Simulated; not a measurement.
# Alpha-Ga2Se3 ferroelectric layer bilayer (AB) in a perpendicular field

Wanted: the out-of-plane response of the alpha-Ga2Se3 ferroelectric layer bilayer (AB). A positive field points along +c.

Main program and level: unnamed code; plane-wave DFT, PBE-D4, built-in PAW, in the first sound run; inputs show where later runs differ.

Report form: the programs' logs are mostly left out.

**1. Starting point**

The cell holds 10 atoms: 6 Se and 4 Ga. Cell: a = 3.840 Å, b = 3.840 Å, c = 63.440 Å, α = 90.0°, β = 90.0°, γ = 120.0°. Regions: layer 1: alpha-Ga2Se3 ferroelectric layer, 5 atoms (3 Se and 2 Ga); layer 2: alpha-Ga2Se3 ferroelectric layer, 5 atoms (3 Se and 2 Ga). Vacuum lies along c.

**2. Relaxation**

The starting cell is a guess, so the in-plane lattice and the atoms are relaxed first, with the slab cut off from its images along the normal.

input.yaml

```yaml
crystal:
  lattice:
    - [3.84, 0.0, 0.0]
    - [-1.92, 3.3255375505, 0.0]
    - [0.0, 0.0, 63.4402968873]
  atoms:
    - { symbol: Se, position: [0.0, 0.0, 0.3720033032] }
    - { symbol: Ga, position: [0.3333333333, 0.6666666667, 0.3915416108] }
    - { symbol: Se, position: [0.3333333333, 0.6666666667, 0.4296877122] }
    - { symbol: Ga, position: [0.6666666667, 0.3333333333, 0.4558640149] }
    - { symbol: Se, position: [0.0, 0.0, 0.4755675796] }
    - { symbol: Se, position: [0.6666666667, 0.3333333333, 0.5244324204] }
    - { symbol: Ga, position: [0.0, 0.0, 0.543970728] }
    - { symbol: Se, position: [0.0, 0.0, 0.5821168294] }
    - { symbol: Ga, position: [0.3333333333, 0.6666666667, 0.608293132] }
    - { symbol: Se, position: [0.6666666667, 0.3333333333, 0.6279966968] }
  periodic: [true, true, false]
kpoints:
  mp_grid: { grid: [12, 12, 1] }
hamiltonian:
  xc: pbe
  dispersion: d4
scf:
  occupations: { method: fermi_dirac, width: 0.05 }
  convergence: { dr2_threshold: 1.0e-09 }
relax:
  f_tol: 0.004
  max_steps: 90
  cell: {}
output:
  write_potential: true
  write_density: true
  volumetric_format: npy
```

Launch:

```console
dft run input.yaml --threads 4 --pin off --max-ram 12288MiB --backend cpu --events-out ev --progress --plain --runs-dir out
```

Wall time 3.4 min (4 threads of Intel Xeon Platinum 8488C (Sapphire Rapids), shared host); peak memory 2.4 GiB.

The steps of the relaxation:

```csv
step,energy less that of the first step (eV),largest force component (eV/Å),volume (Å³)
1,0.0000,0.8096,810.14
2,-0.2088,0.4310,795.01
3,-0.2548,0.1719,784.20
4,-0.2581,0.0853,785.67
5,-0.2589,0.0146,785.06
6,-0.2589,0.0009,785.04
7*,-0.2576,0.0009,785.04
```

Relaxation steps marked * repeat the geometry before them on a plane-wave basis chosen anew for their cell, so energy and pressure can jump there.

Forces are held to the 6 operations that the run works with; a distortion that breaks them can't arise in this run.

| cell as run | before | after | change |
| --- | --- | --- | --- |
| a (Å) | 3.840 | 3.780 | -1.6 % |
| b (Å) | 3.840 | 3.780 | -1.6 % |

The atoms that moved most (Å, along periodic axes as changes of fractional coordinates times the final cell, across vacuum about the mean position):

| atom | dx | dy | dz | length |
| --- | --- | --- | --- | --- |
| Se1 | 0.000 | 0.000 | 0.279 | 0.279 |
| Ga9 | 0.000 | 0.000 | -0.231 | 0.231 |
| Se10 | 0.000 | 0.000 | -0.221 | 0.221 |
| Ga2 | 0.000 | 0.000 | 0.195 | 0.195 |
| Se8 | 0.000 | 0.000 | -0.154 | 0.154 |
| Se3 | 0.000 | 0.000 | 0.114 | 0.114 |
| Ga7 | 0.000 | 0.000 | -0.074 | 0.074 |
| Se5 | 0.000 | 0.000 | 0.041 | 0.041 |

This step gave:

* energy at zero smearing: -47955.2391 eV

The lattice constant a goes from 3.840 to 3.780 Å.

**3. Single point, field 0, start network**

A sawtooth potential applies the field, turning back in the middle of the vacuum. With the dipole correction the typed value is the field outside the slab. The induced dipole is small, so the SCF threshold is tight.

The cell differs from the one that the last finished run ended in (c 63.440 → 33.740 Å).

input.yaml

```yaml
crystal:
  lattice:
    - [3.7800493478, 0.0, 0.0]
    - [-1.8900246739, 3.2736187628, 0.0]
    - [0.0, 0.0, 33.739620575]
  atoms:
    - { symbol: Se, position: [0.0, 0.0, 0.2667487022] }
    - { symbol: Ga, position: [0.3333333333, 0.6666666667, 0.3009898397] }
    - { symbol: Se, position: [0.3333333333, 0.6666666667, 0.3703019205] }
    - { symbol: Ga, position: [0.6666666667, 0.3333333333, 0.4171684809] }
    - { symbol: Se, position: [0.0, 0.0, 0.4544150805] }
    - { symbol: Se, position: [0.6666666667, 0.3333333333, 0.5455620282] }
    - { symbol: Ga, position: [0.0, 0.0, 0.5796085043] }
    - { symbol: Se, position: [0.0, 0.0, 0.648969191] }
    - { symbol: Ga, position: [0.3333333333, 0.6666666667, 0.6959182855] }
    - { symbol: Se, position: [0.6666666667, 0.3333333333, 0.7332512978] }
kpoints:
  mp_grid: { grid: [12, 12, 1] }
  band_path:
    path: [[0, 0, 0], [0.5, 0, 0], [0.33333333, 0.33333333, 0], [0, 0, 0]]
    npoints: 16
hamiltonian:
  xc: pbe
  dispersion: d4
scf:
  occupations: { method: fermi_dirac, width: 0.02585 }
  convergence: { dr2_threshold: 1.0e-10 }
efield:
  axis: 3
  dipole_correction: true
  ramp_position: 0.97
  ramp_width: 0.06
  amplitude: 0
output:
  dos: { projected: true, e_range: [-6, 5] }
  bader: true
  write_potential: true
  write_density: true
  volumetric_format: npy
  elf: true
```

Run time: 59 s. Hardware: 4 threads; peak memory 2 GiB.

Numbers from this step:

| Property | Result |
| --- | --- |
| energy at zero smearing | -47955.2415 eV |
| dipole along the normal | -0.1466 e·Å |
| gap along the path | 0.1053 eV |
| smallest direct gap along the path | 0.3122 eV |
| step between the vacuum levels | 2.143 eV |
| ionisation energy, upper face | 5.998 eV |
| electron affinity, upper face | 5.892 eV |
| ionisation energy, lower face | 3.854 eV |
| gap, the smaller of path and mesh | 0.1053 eV |

Running mean over a fixed 2.7 Å (it still follows the layers) of the planar mean; the ramp of the sawtooth is left out. Table of electron's electrostatic potential energy less the Fermi level by z:

```csv
z (Å),electron's electrostatic potential energy less the Fermi level (eV)
4,3.78
5,3.78
6,3.74
7,3.00
8,-0.0827
9,-4.03
10,-4.64
11,-2.76
12,-1.75
13,-3.42
14,-4.55
15,-3.71
16,-0.408
17,0.802
18,-1.72
19,-4.17
20,-2.53
21,-0.925
22,-1.50
23,-3.32
24,-3.36
25,-0.732
26,3.08
27,5.58
28,5.91
29,5.93
30,5.93
```

The density of states has structure finer than the step of the table below, so its rows give means over 0.25 eV, whole bins alone (the curve runs from -6 to 2.02 eV). Peaks (eV: height): -4.290: 8.34, -3.820: 9.47, -3.570: 15.4, -2.970: 8.39, -2.500: 9.01, -1.640: 8.33, -1.180: 16.6.

Density of states against energy, zero at the Fermi level of the run, which the smearing sets inside the gap; means over each step:

```
energy (eV)  density of states (states/eV a cell)
      -5.75                                  1.23
      -5.50                                  1.88
      -5.25                                  5.88
      -5.00                                  3.19
      -4.75                                  4.47
      -4.50                                  4.35
      -4.25                                  6.92
      -4.00                                  5.92
      -3.75                                  6.66
      -3.50                                  8.01
      -3.25                                  6.18
      -3.00                                  6.68
      -2.75                                  6.34
      -2.50                                  7.10
      -2.25                                  6.15
      -2.00                                  5.37
      -1.75                                  5.58
      -1.50                                  6.30
      -1.25                                  7.35
      -1.00                                  2.49
      -0.75                                  3.60
      -0.50                                  3.30
      -0.25                                  2.11
       0.00                                 0.236
       0.25                                 0.991
       0.50                                  1.45
       0.75                                  2.62
       1.00                                  4.64
       1.25                                  2.87
       1.50                                  3.70
       1.75                                  4.61
```

Projected DOS per atom over height of the atomic layer and energy from the Fermi level. Layers: Se Ga Se Ga Se Se Ga Se Ga Se from below.

Ten even steps from '_' (0.00 states/eV) to '@' (2.09 states/eV), each cell a mean:
```
..::......::==..--::
::--......__..__....
--==..--::__________
::--..::..__________
__..__....__________
____________________
______________##__++
______________**__##
____::__::..__==..@@
____%%__##::__--..++
____==__**--__--..==
..__--..**==..==::==
::__==..++##..==::--
==__==..==##::::..::
**..==::--==........
%%..--..--==::--..::
##::::..::++::--....
--........==::==::::
++::--..::..________
++--==::::__________
::..--....__________
________________..__
```
Columns: height of the atomic layer (Å) from 9 to 24.7 (not evenly spaced); rows upwards: energy from the Fermi level (eV) from -5.96 to 1.96.

Electronic bands along the path, in eV, zero at the Fermi level of the run, which the smearing sets inside the gap:

```csv
point,band 71,band 72,band 73,band 74,band 75,band 76,band 77,band 78
Γ,-0.41,-0.41,-0.28,-0.28,0.04,0.83,1.56,2.02
halfway,-1.56,-1.15,-1.15,-0.14,0.78,1.42,1.79,2.35
M,-2.18,-1.39,-1.14,-0.38,0.07,0.50,1.09,1.51
halfway,-2.51,-1.73,-1.53,-0.67,0.78,1.18,1.78,2.22
K,-2.60,-2.19,-1.64,-0.64,0.91,1.41,1.88,2.47
halfway,-1.68,-1.35,-0.99,-0.76,1.19,1.90,2.21,2.83
Γ,-0.41,-0.41,-0.28,-0.28,0.04,0.83,1.56,2.02
```

Valence density in the ca plane at fractional y = 0.000, with atoms of Se and Ga within 0.2 Å of it. It is the smooth field of the valence electrons, not physical close to the nuclei.

Ten steps, logarithmic in the rise over the least value, from '0' (0 e/Å³) to '9' (31 e/Å³), each cell a mean:
```
00000000000000000125885210000000001248862100
00000000000000000012442110000000000124431000
00000000000000000001121100000000000112210000
00000000000000000000011100000111111111000000
00000000000000000000000110001111111100000000
00000000000000000000001100001111111100000000
00000000000000000001111100000111100111110000
00000000000000000012222100000000000122321000
00000000000000000024664210000000000136642100
00000000000000000126996210000000001259963100
```
Columns run along c (16.0 Å, from fractional 0.05 to 0.52 of the cell), rows up along a (3.8 Å). Atoms in or near the plane, at fractional coordinates: Se at (0.27, 0.00), Se at (0.45, 0.00).

ELF in the ca plane at fractional y = 0.000, with atoms of Se and Ga within 0.2 Å of it. It is the smooth field of the valence electrons, not physical close to the nuclei.

Ten even steps from '0' (0.00) to '9' (0.88), each cell a mean:
```
00000000000001368998447762000000014774489840
00000000000000247899888752001221114788899720
00000000000000024678887642123565323578887301
00000000000000001234454322236788532345442002
00000000000000000000122222346898632222100014
00000000000000000012233222346888632233221003
00000000000000012456776532235676422467765101
00000000000000136888888742112343113688888510
00000000000001258999668752000000014786689830
00000000000001368998226762000000015772279940
```
Columns run along c (16.0 Å, from fractional 0.05 to 0.52 of the cell), rows up along a (3.8 Å). Atoms in or near the plane, at fractional coordinates: Se at (0.27, 0.00), Se at (0.45, 0.00).

Electrostatic potential energy in the ca plane at fractional y = 0.000, with atoms of Se and Ga within 0.2 Å of it. With pseudopotentials it is smooth inside the atoms' cores, unlike the true potential.

Values in eV, 6 rows by 16 columns, each cell a mean:
```
  7   7   7   7   7   7  -2 -12  -8   5   6   6   3 -12 -10   6
  7   7   7   7   7   7   4  -5   0   4   5   4   3  -3   0   6
  7   7   7   7   7   7   6   4  -1   2   2   1  -1   3   6   6
  7   7   7   7   7   7   6   3   0   2   3   2   0   2   5   6
  7   7   7   7   7   7   3 -11  -2   5   6   5   3  -8  -4   6
  7   7   7   7   7   7  -3  -9  -8   5   6   6   2 -11 -10   5
```
Columns run along c (16.0 Å, from fractional 0.05 to 0.52 of the cell; values clipped at the 3rd and 97th percentile), rows up along a (3.8 Å). Atoms in or near the plane, at fractional coordinates: Se at (0.27, 0.00), Se at (0.45, 0.00).

The gap is 0.11 eV, with the valence edge 6.00 eV and the conduction edge 5.89 eV under the upper vacuum level.

**4. Atoms held, field 0.03 V/Å**

input.yaml, as its differences from that of step 3:

```diff
@@ -32,6 +32,4 @@
   ramp_width: 0.06
-  amplitude: 0
+  amplitude: 0.03
 output:
-  dos: { projected: true, e_range: [-6, 5] }
-  bader: true
   write_potential: true
@@ -39,2 +37 @@
   volumetric_format: npy
-  elf: true
```

It took 39 s on 4 threads; peak memory 1.8 GiB; 2.6 min of CPU time.

The dipole is -0.111 e·Å, 0.0357 e·Å from its value without field, and the gap 0.090 eV.

**5. Single point, field -0.03 V/Å**

input.yaml, as its differences from that of step 4:

```diff
@@ -32,3 +32,3 @@
   ramp_width: 0.06
-  amplitude: 0.03
+  amplitude: -0.03
 output:
```

Run time: 39 s. Hardware: 4 threads; peak memory 1.8 GiB.

The dipole is -0.182 e·Å, -0.0356 e·Å from its value without field, and the gap 0.122 eV.

**6. Single point, field 0.15 V/Å**

input.yaml, as its differences from that of step 5:

```diff
@@ -30,5 +30,5 @@
   dipole_correction: true
-  ramp_position: 0.97
-  ramp_width: 0.06
-  amplitude: -0.03
+  ramp_position: 0.9674
+  ramp_width: 0.0652
+  amplitude: 0.15
 output:
```

Wall time 40 s (4 threads); peak memory 1.8 GiB; 2.6 min of CPU time.

The dipole is 0.0331 e·Å, 0.180 e·Å from its value without field, and the gap 0.042 eV.

**7. Single point, field 0.25 V/Å**

input.yaml, as its differences from that of step 6:

```diff
@@ -32,3 +32,3 @@
   ramp_width: 0.0652
-  amplitude: 0.15
+  amplitude: 0.25
 output:
```

The job ended after 42 s (4 threads; peak memory 1.8 GiB; 2.7 min of CPU time).

The dipole is 0.154 e·Å, 0.300 e·Å from its value without field.

**8. Atoms held, field -0.25 V/Å**

input.yaml, as its differences from that of step 7:

```diff
@@ -32,4 +32,6 @@
   ramp_width: 0.0652
-  amplitude: 0.25
+  amplitude: -0.25
 output:
+  dos: { projected: true, e_range: [-6, 5] }
+  bader: true
   write_potential: true
@@ -37 +39,2 @@
   volumetric_format: npy
+  elf: true
```

It took 59 s on 4 threads; peak memory 2 GiB.

The dipole is -0.436 e·Å, -0.290 e·Å from its value without field, and the gap 0.326 eV.

**9. Response, atoms held**

This step: plane-wave DFT, PBE-D4, built-in PAW; response to a field along the normal, atoms held.

The dipoles give the slope, and the difference of two potentials shows where the field is screened.

Numbers from this step:

* equivalent conductor thickness p/(ε₀AE): 17.39 Å
* distance between the outer atoms: 15.74 Å

The dipole of the cell by applied field:

| applied field (V/Å) | dipole of the cell (e·Å) |
| --- | --- |
| -0.250 | -0.436 |
| -0.030 | -0.182 |
| 0.000 | -0.147 |
| 0.030 | -0.111 |
| 0.150 | 0.0331 |
| 0.250 | 0.154 |

Local field over the applied field, running mean. From the potentials at -0.03 and 0.03 V/Å; running mean over 2.5 Å. Table of local field over applied field by z:

z (Å), local field over applied field and a bar:
```
        5      0.995 ##############################
        6      0.961 #############################
        7      0.791 ########################
        8      0.461 ##############
        9      0.148 ####
       10      0.059 ##
       11      0.056 ##
       12      0.034 #
       13      0.026 #
       14      0.025 #
       15      0.033 #
       16      0.072 ##
       17      0.092 ###
       18      0.057 ##
       19      0.023 #
       20      0.014 
       21      0.006 
       22      0.026 #
       23      0.038 #
       24      0.062 ##
       25      0.220 ######
       26      0.569 #################
       27      0.867 ##########################
       28      0.980 #############################
       29      0.998 ##############################
```

The induced electron density oscillates, so the rows of the table below give means over windows of 3.02 Å about each position, cut where the curve ends. Its maxima inside the range that stand out by 2 % of the span (Å: e/Å³ per V/Å): 8.0: 0.00341, 11.1: 5.7e-4, 12.4: 5.3e-4, 14.3: 4.6e-4, 17.6: 6.8e-4, 20.5: 4.0e-4, 23.6: 9.8e-4. Its minima: 10.3: -0.00117, 11.8: 1.1e-4, 13.2: -8.0e-4, 16.2: -7.2e-4, 19.5: -3.7e-4, 22.5: -9.1e-4, 25.7: -0.00335.

Electrons, planar mean, per unit field. Induced electron density against z; means over each step:

z (Å), induced electron density (e/Å³ per V/Å) and a bar from the least value:
```
     5.59    0.00026 #################
     8.61    0.00152 ##############################
    11.63    0.00003 ###############
    14.65   -0.00013 #############
    17.67    0.00015 ################
    20.69   -0.00001 ###############
    23.71   -0.00036 ###########
    26.73   -0.00145
```

The smaller of the gaps on the path and on the k-mesh, counted as 0 under 0.03 eV. Table of gap by applied field:

| applied field (V/Å) | gap (eV) |
| --- | --- |
| -0.250 | 0.326 |
| -0.030 | 0.122 |
| 0.000 | 0.105 |
| 0.030 | 0.0904 |
| 0.150 | 0.042 |
| 0.250 | 0 |

By hand: between -0.03 and 0.03 V/Å the dipole changes by 0.07135 e·Å, a slope of 1.189 e·Å²/V. A perfect conductor of thickness t has p = ε₀AEt, so t = 180.95 × 1.189 / 12.374 = 17.39 Å (e/ε₀ = 180.95 V·Å, A in Å²).

The induced dipole is that of a conductor 17.39 Å thick.

**10. Field on, atoms free, field 0.1 V/Å**

This step: plane-wave DFT, PBE-D4, built-in PAW.

Now the atoms may follow the field. A weak field makes forces of meV/Å to tens of meV/Å, so the force tolerance is set well below the usual one.

input.yaml, as its differences from that of step 8:

```diff
@@ -18,5 +18,2 @@
   mp_grid: { grid: [12, 12, 1] }
-  band_path:
-    path: [[0, 0, 0], [0.5, 0, 0], [0.33333333, 0.33333333, 0], [0, 0, 0]]
-    npoints: 16
 hamiltonian:
@@ -32,6 +29,7 @@
   ramp_width: 0.0652
-  amplitude: -0.25
+  amplitude: 0.1
+relax:
+  f_tol: 0.001
+  max_steps: 60
 output:
-  dos: { projected: true, e_range: [-6, 5] }
-  bader: true
   write_potential: true
@@ -39,2 +37 @@
   volumetric_format: npy
-  elf: true
```

It took 53 s on 4 threads; peak memory 1.4 GiB.

No atom moved by 0.005 Å in the relaxation.

Numbers from this step:

- energy at zero smearing: -47955.2327 eV
- dipole along the normal: -0.02604 e·Å

The relaxation took 4 steps and lowered the energy by 9.0e-5 eV; the largest force on the free atoms ends at 4.3e-4 eV/Å.

The dipole is -0.0260 e·Å, 0.121 e·Å from its value without field, and the gap on the mesh 0.070 eV.

**11. Field on, atoms free, field -0.1 V/Å**

The opposite sign, again from the field-free geometry; the difference of the two cancels what relaxes without a field.

input.yaml, as its differences from that of step 10:

```diff
@@ -29,3 +29,3 @@
   ramp_width: 0.0652
-  amplitude: 0.1
+  amplitude: -0.1
 relax:
```

It took 53 s on 4 threads; peak memory 1.4 GiB; 3.4 min of CPU time.

No atom moved by 0.005 Å in the relaxation.

Numbers from this step:

```
energy at zero smearing : -47955.2625 eV
dipole along the normal : -0.2649 e·Å
```

The relaxation took 4 steps and lowered the energy by 2.8e-5 eV; the largest force on the free atoms ends at 4.2e-4 eV/Å.

The dipole is -0.265 e·Å, -0.118 e·Å from its value without field, and the gap on the mesh 0.172 eV.

[end of part 1 of 2]

[Logs are printed without paths, hosts, clocks, repeated set-up lines and the standing remarks that a program may print on its own settings, such as how far it seeks lower states.]

[Hosts, paths, dates, database ids (printed as entryN), source tags and the programs' standing remarks are cut or masked in the printed files.]

[Maps of the electrostatic potential energy from the program leave out the sawtooth potential of an applied field or a dipole correction, so their vacuum need not be flat; planar profiles and work functions include it.]

[The density of states shown here was stored with 400 of the rows of the run's finer table, so its peaks can read low, often by over a quarter, or be missed, and its means over a window can be off by a tenth or more.]
